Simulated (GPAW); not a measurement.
# 1T-CrTe2 monolayer: simulated STM images

What would a tunnelling microscope show on 1T-CrTe2 monolayer?

Calculated with GPAW 26.7.0; GPAW, PAW setups; layer in a repeated cell with vacuum, relaxation of atoms and in-plane cell, in the first sound run; inputs show where later runs differ.

Most raw output is cut from this account.

## (1) The structure

The cell holds 3 atoms: 2 Te and 1 Cr. Cell: a = 3.690 Å, b = 3.690 Å, c = 19.155 Å, α = 90.0°, β = 90.0°, γ = 120.0°. Vacuum lies along c.

Structure file:

```cif
data_structure
_symmetry_space_group_name_H-M 'P 1'
_symmetry_Int_Tables_number 1
_cell_length_a 3.6900
_cell_length_b 3.6900
_cell_length_c 19.1554
_cell_angle_alpha 90.000
_cell_angle_beta 90.000
_cell_angle_gamma 120.000
_cell_volume 225.88
loop_
_atom_site_label
_atom_site_type_symbol
_atom_site_fract_x
_atom_site_fract_y
_atom_site_fract_z
_atom_site_occupancy
Te1 Te 0.66667 0.33333 0.41764 1
Cr2 Cr 0.00000 0.00000 0.50000 1
Te3 Te 0.33333 0.66667 0.58236 1
```

## (2) Relaxation

The atoms are relaxed first, since the surface dipole, and with it the work function, follows the positions of the outer layers.

run.py reads:

```python
import json
import numpy as np
from ase import Atoms
from ase.filters import FrechetCellFilter
from ase.optimize import BFGS
from gpaw import GPAW, PW

slab = Atoms(
    ['Te', 'Cr', 'Te'],
    positions=[
        [1.84500, 1.06521, 8.00000],
        [0.00000, 0.00000, 9.57769],
        [-0.00000, 2.13042, 11.15538]],
    cell=[[3.69, 0.0, 0.0], [-1.845, 3.19563, 0.0], [0.0, 0.0, 19.1554]],
    pbc=[True, True, True],
    magmoms=[0.0, 3.0, 0.0])

slab.calc = GPAW(mode=PW(600), xc='PBE', kpts={'size': (9, 9, 1), 'gamma': True},
                 occupations={'name': 'fermi-dirac', 'width': 0.05}, nbands='160%',
                 convergence={'density': 1e-05}, maxiter=200,
                 symmetry={'tolerance': 1e-3}, txt='slab.txt')
result = {}
# The in-plane cell is free; stress needs a cell that repeats along all three vectors
path = []
opt = BFGS(FrechetCellFilter(slab, mask=[1, 1, 0, 0, 0, 1]), maxstep=0.2)
opt.attach(lambda: path.append((slab.get_potential_energy(), slab.positions.tolist(), slab.get_forces().tolist())))
result['relaxed'] = bool(opt.run(fmax=0.02, steps=45))
result['path'] = path
result['cell'] = slab.cell.tolist()
print('in-plane lattice', slab.cell.cellpar().round(4)[[0, 1, 5]])
energy = slab.get_potential_energy()
fermi = slab.calc.get_fermi_level()
v = slab.calc.get_electrostatic_potential().mean((0, 1)) - fermi
n = slab.calc.get_pseudo_density().mean((0, 1))
L = slab.cell[2, 2]
z = np.arange(len(v)) * L / len(v)
low, high = slab.positions[:, 2].min(), slab.positions[:, 2].max()
below, above = np.interp([low - 5.8, high + 5.8], z, v)
slopes = [np.interp(x, z, np.gradient(v, z)) for x in (low - 5.8, high + 5.8)]
eps = np.array([[slab.calc.get_eigenvalues(k, s) for k in range(len(slab.calc.get_ibz_k_points()))]
                for s in range(slab.calc.get_number_of_spins())]) - fermi
top, bottom = eps[eps < 0].max(), eps[eps > 0].min()
dipole = slab.get_dipole_moment()[2]
print(f'energy {energy:.4f} eV, Fermi level {fermi:.4f} eV, dipole {dipole:.5f} e A')
print(f'potential 5.8 A off the faces, from the Fermi level: lower {below:.4f} eV, upper {above:.4f} eV')
print(f'slope of the potential there: lower {slopes[0]:.5f}, upper {slopes[1]:.5f} eV/A')
print(f'nearest levels on the mesh: {top:.4f} and {bottom:.4f} eV')
print('magnetic moment', round(slab.get_magnetic_moment(), 3))
result.update(energy=energy, fermi=fermi, dipole=dipole, below=below, above=above, slopes=slopes, edges=[top, bottom],
              z=z.tolist(), v=v.tolist(), n=n.tolist(), positions=slab.positions.tolist(),
              forces=slab.get_forces(apply_constraint=False).tolist(), moments=slab.get_magnetic_moments().tolist())
json.dump(result, open('result.json', 'w'))
```

Run with:

```console
OMP_NUM_THREADS=1 OPENBLAS_NUM_THREADS=1 python run.py
```

The job ended after 8.6 min (1 thread of Arm Neoverse V2, shared host; peak memory 0.46 GiB).

This step gave:

| Quantity | Value |
| --- | --- |
| dipole along the normal | -6.45e-4 e·Å |
| levels nearest the Fermi level on the mesh | -0.002862, 0.05490 eV from the Fermi level |
| site moments | -0.1262, 2.612, -0.1262 μB |
| sum of the site moments | 2.360 μB |

The electrostatic potential energy of an electron (without an applied field's), less the Fermi level, planar mean by z:

z (Å), electrostatic potential energy of an electron (without an applied field's), less the Fermi level, planar mean (eV) and a bar from the least value:
```
      0.0        5.1 ##############################
      0.5        5.1 ##############################
      1.0        5.1 ##############################
      1.5        5.1 ##############################
      2.0        5.1 ##############################
      2.5        5.1 ##############################
      3.0        5.1 ##############################
      3.5        5.1 ##############################
      4.0        5.1 ##############################
      4.5        5.1 ##############################
      5.0        5.1 ##############################
      5.5        5.1 ##############################
      6.0        4.8 ##############################
      6.5        3.9 ############################
      7.0        0.4 ########################
      7.5      -10.4 ##########
      8.0      -18.1 
      8.5       -7.0 ##############
      9.0       -4.0 ##################
      9.5       -9.5 ###########
     10.0       -5.5 ################
     10.5       -4.5 #################
     11.0      -15.4 ####
     11.5      -14.7 ####
     12.0       -2.0 #####################
     12.5        3.3 ############################
     13.0        4.7 #############################
     13.5        5.0 ##############################
     14.0        5.1 ##############################
     14.5        5.1 ##############################
     15.0        5.1 ##############################
     15.5        5.1 ##############################
     16.0        5.1 ##############################
     16.5        5.1 ##############################
     17.0        5.1 ##############################
     17.5        5.1 ##############################
     18.0        5.1 ##############################
     18.5        5.1 ##############################
     19.0        5.1 ##############################
```

The pseudo valence density, planar mean oscillates, so the rows of the table below give means over windows of 1.11 Å about each position, cut where the curve ends. Its maxima inside the range that stand out by 2 % of the span (Å: e/Å³): 7.4: 0.275, 8.6: 0.335, 9.6: 0.437, 10.6: 0.335, 11.8: 0.275. Its minima: 7.9: 0.100, 8.9: 0.303, 10.3: 0.303, 11.3: 0.100.

Pseudo valence density, planar mean against z; means over each step:

```csv
z (Å),"pseudo valence density, planar mean (e/Å³)"
2.77,2.6e-6
3.88,5.3e-5
4.99,0.00118
6.10,0.0251
7.21,0.192
8.32,0.250
9.43,0.366
10.54,0.297
11.65,0.196
12.76,0.0534
13.87,0.00258
14.98,1.2e-4
16.09,5.5e-6
```

Site moment by atom:

| atom | site moment (μB) |
| --- | --- |
| Te1 | -0.13 |
| Cr2 | 2.61 |
| Te3 | -0.13 |

The relaxation lowered the energy of the cell by 0.0525 eV (energies extrapolated to zero smearing; the optimiser's log prints free energies). The largest force left on a free atom is 0.0051 eV/Å.

## (3) Plane waves, PBE

With the geometry fixed, the planar mean of the potential gives the vacuum level on each side.

This step: GPAW, PAW setups; slab in vacuum (GPAW 26.7.0).

The cell differs from the one that the last finished run ended in (c 19.155 → 19.337 Å).

run.py reads:

```python
import json
import numpy as np
from ase import Atoms
from ase.dft.stm import STM
from gpaw import GPAW, PW

slab = Atoms(
    ['Te', 'Cr', 'Te'],
    positions=[
        [1.83982, 1.06222, 8.00000],
        [-0.00000, -0.00000, 9.66854],
        [-0.00000, 2.12444, 11.33708]],
    cell=[[3.67964, 0.0, 0.0], [-1.83982, 3.18666, 0.0], [0.0, 0.0, 19.3371]],
    pbc=[True, True, False],
    magmoms=[0.0, 3.0, 0.0])

slab.calc = GPAW(mode=PW(400), xc='PBE', kpts={'size': (9, 9, 1), 'gamma': True},
                 occupations={'name': 'fermi-dirac', 'width': 0.05}, nbands='160%',
                 convergence={'density': 1e-05}, maxiter=200,
                 poissonsolver={'dipolelayer': 'xy'},
                 symmetry={'tolerance': 1e-3}, txt='slab.txt')
result = {}
energy = slab.get_potential_energy()
fermi = slab.calc.get_fermi_level()
v = slab.calc.get_electrostatic_potential().mean((0, 1)) - fermi
n = slab.calc.get_pseudo_density().mean((0, 1))
L = slab.cell[2, 2]
z = np.arange(len(v)) * L / len(v)
low, high = slab.positions[:, 2].min(), slab.positions[:, 2].max()
below, above = np.interp([low - 5.8, high + 5.8], z, v)
slopes = [np.interp(x, z, np.gradient(v, z)) for x in (low - 5.8, high + 5.8)]
eps = np.array([[slab.calc.get_eigenvalues(k, s) for k in range(len(slab.calc.get_ibz_k_points()))]
                for s in range(slab.calc.get_number_of_spins())]) - fermi
top, bottom = eps[eps < 0].max(), eps[eps > 0].min()
dipole = slab.get_dipole_moment()[2]
print(f'energy {energy:.4f} eV, Fermi level {fermi:.4f} eV, dipole {dipole:.5f} e A')
print(f'potential 5.8 A off the faces, from the Fermi level: lower {below:.4f} eV, upper {above:.4f} eV')
print(f'slope of the potential there: lower {slopes[0]:.5f}, upper {slopes[1]:.5f} eV/A')
print(f'nearest levels on the mesh: {top:.4f} and {bottom:.4f} eV')
print('magnetic moment', round(slab.get_magnetic_moment(), 3))
result.update(energy=energy, fermi=fermi, dipole=dipole, below=below, above=above, slopes=slopes, edges=[top, bottom],
              z=z.tolist(), v=v.tolist(), n=n.tolist(), positions=slab.positions.tolist(),
              forces=slab.get_forces(apply_constraint=False).tolist(), moments=slab.get_magnetic_moments().tolist())

# Images need the states of the whole zone, up to time reversal
slab.calc = slab.calc.fixed_density(symmetry={'point_group': False}, txt='states.txt', nbands='220%',
                                    convergence={'bands': 'CBM+0.8'})
stm = STM(slab)
result['stm'] = []
for bias in [-0.5, 0.5]:
    height = high + 4.0
    current = stm.get_averaged_current(bias, height)
    x, y, h = stm.scan(bias, current)
    i, f = divmod(height / L * stm.ldos.shape[2], 1)
    I = abs((1 - f) * stm.ldos[:, :, int(i)] + f * stm.ldos[:, :, int(i) + 1])
    print(f'bias {bias} V: mean current at 4.0 A {current:.4e}, corrugation {np.ptp(h):.4f} A')
    result['stm'].append(dict(bias=bias, current=current, h=(h - high).tolist(), I=I.tolist()))
json.dump(result, open('result.json', 'w'))
```

Elapsed: 2.9 min, on 1 thread; peak memory 0.42 GiB.

Numbers from this step:

```
dipole along the normal                    : -6.56e-4 e·Å
levels nearest the Fermi level on the mesh : -0.002506, 0.05528 eV from the Fermi level
upper work function                        : 5.134 eV
lower work function                        : 5.131 eV
site moments                               : -0.1262, 2.610, -0.1262 μB
corrugation -0.5                           : 0.2296 Å
corrugation 0.5                            : 0.05219 Å
sum of the site moments                    : 2.358 μB
```

Table of electrostatic potential energy of an electron (without an applied field's), less the Fermi level, planar mean by z:

z (Å), electrostatic potential energy of an electron (without an applied field's), less the Fermi level, planar mean (eV) and a bar from the least value:
```
      0.0        5.1 ##############################
      0.5        5.1 ##############################
      1.0        5.1 ##############################
      1.5        5.1 ##############################
      2.0        5.1 ##############################
      2.5        5.1 ##############################
      3.0        5.1 ##############################
      3.5        5.1 ##############################
      4.0        5.1 ##############################
      4.5        5.1 ##############################
      5.0        5.1 ##############################
      5.5        5.1 ##############################
      6.0        4.9 ##############################
      6.5        4.2 #############################
      7.0        1.4 #########################
      7.5       -7.8 ##############
      8.0      -18.4 
      8.5       -8.9 ############
      9.0       -3.5 ###################
      9.5       -8.7 ############
     10.0       -6.7 ###############
     10.5       -3.8 ###################
     11.0      -13.1 #######
     11.5      -16.9 ##
     12.0       -3.8 ###################
     12.5        2.7 ###########################
     13.0        4.5 #############################
     13.5        5.0 ##############################
     14.0        5.1 ##############################
     14.5        5.1 ##############################
     15.0        5.1 ##############################
     15.5        5.1 ##############################
     16.0        5.1 ##############################
     16.5        5.1 ##############################
     17.0        5.1 ##############################
     17.5        5.1 ##############################
     18.0        5.1 ##############################
     18.5        5.1 ##############################
     19.0        5.1 ##############################
```

Table of pseudo valence density, planar mean by z:

z (Å), pseudo valence density, planar mean (e/Å³) and a bar from the least value:
```
     0.00      0.000 
     0.64      0.000 
     1.29      0.000 
     1.93      0.000 
     2.58      0.000 
     3.22      0.000 
     3.87      0.000 
     4.51      0.000 
     5.37      0.002 
     6.02      0.010 #
     6.66      0.061 #####
     7.31      0.245 ###################
     7.95      0.101 ########
     8.59      0.337 ##########################
     9.24      0.320 #########################
     9.88      0.388 ##############################
    10.53      0.318 #########################
    11.17      0.161 ############
    11.82      0.276 #####################
    12.46      0.105 ########
    13.11      0.019 #
    13.75      0.003 
    14.61      0.000 
    15.25      0.000 
    15.90      0.000 
    16.54      0.000 
    17.19      0.000 
    17.83      0.000 
    18.48      0.000 
    19.12      0.000
```

Tip height over the top atom over a1 and a2. Sample bias -0.5 V, constant current at the mean current 4.0 Å over the top atom.

Ten even steps from '_' (3.87 Å) to '@' (4.10 Å):
```
____..--==++**########**++==--..____
__..--==++**##%%%%%%##**++==--..____
..--==++**##%%@@@@%%##**++==--......
::==++**##%%@@@@@@%%##**++==::......
==++**##%%@@@@@@@@%%##**++==--::::--
++**##%%@@@@@@@@@@%%##**++==------==
**##%%@@@@@@@@@@@@%%##**++========++
**##%%@@@@@@@@@@%%##****++++==++++**
####%%%%%%%%%%%%####**++++++++++++**
**##############****++++++++++++++**
******************++++++++++++++++**
++++++++++++++++++++++++++++++++++++
================++++++++++++++++====
::------::----====++++++++++====----
..........::--==++++++++++++==--::..
______....::--==++++++++++==--::....
______....--==++********++==--....__
______..::==++****##****++==::..____
```
Columns: a1 from 0 to 0.944; rows upwards: a2 from 0 to 0.944.

Local density of states summed over the bias window over a1 and a2. Sample bias -0.5 V, constant height 4.0 Å over the top atom.

Values in units of 1e-6 arbitrary, 12 rows by 16 columns, each cell a mean:
```
2.4 2.5 2.7 2.9 3.2 3.4 3.6 3.6 3.6 3.5 3.3 3.1 2.9 2.6 2.4 2.4
2.5 2.8 3.0 3.2 3.5 3.7 3.8 3.8 3.8 3.6 3.3 3.1 2.9 2.6 2.5 2.4
2.8 3.1 3.3 3.6 3.8 4.0 4.1 4.0 3.8 3.6 3.3 3.1 2.8 2.7 2.6 2.6
3.1 3.4 3.6 3.8 4.0 4.2 4.1 4.0 3.8 3.6 3.3 3.1 2.9 2.8 2.8 2.9
3.4 3.6 3.8 3.9 4.1 4.1 4.0 3.9 3.6 3.4 3.3 3.1 3.0 3.0 3.1 3.2
3.4 3.6 3.8 3.9 3.9 3.9 3.8 3.6 3.4 3.3 3.2 3.1 3.1 3.1 3.2 3.3
3.4 3.5 3.6 3.6 3.6 3.5 3.5 3.4 3.3 3.2 3.2 3.2 3.2 3.2 3.2 3.3
3.2 3.3 3.3 3.3 3.3 3.3 3.2 3.2 3.2 3.2 3.2 3.2 3.2 3.2 3.2 3.2
2.9 2.9 2.9 2.9 2.9 2.9 3.0 3.1 3.1 3.2 3.2 3.2 3.1 3.1 3.0 2.9
2.6 2.6 2.6 2.6 2.7 2.8 2.9 3.1 3.1 3.2 3.2 3.1 3.0 2.9 2.8 2.7
2.4 2.4 2.4 2.5 2.7 2.8 3.0 3.2 3.3 3.3 3.2 3.1 2.9 2.7 2.6 2.4
2.4 2.4 2.4 2.6 2.8 3.0 3.2 3.3 3.4 3.3 3.3 3.1 2.8 2.6 2.5 2.4
```
Columns: a1 from 0 to 0.944; rows upwards: a2 from 0 to 0.944.

(Continued in part 2 of 2.)

[Logs are printed without paths, hosts, clocks, repeated set-up lines and the standing remarks that a program may print on its own settings, such as how far it seeks lower states.]

[Hosts, paths, dates, database ids (printed as entryN), source tags and the programs' standing remarks are cut or masked in the printed files.]
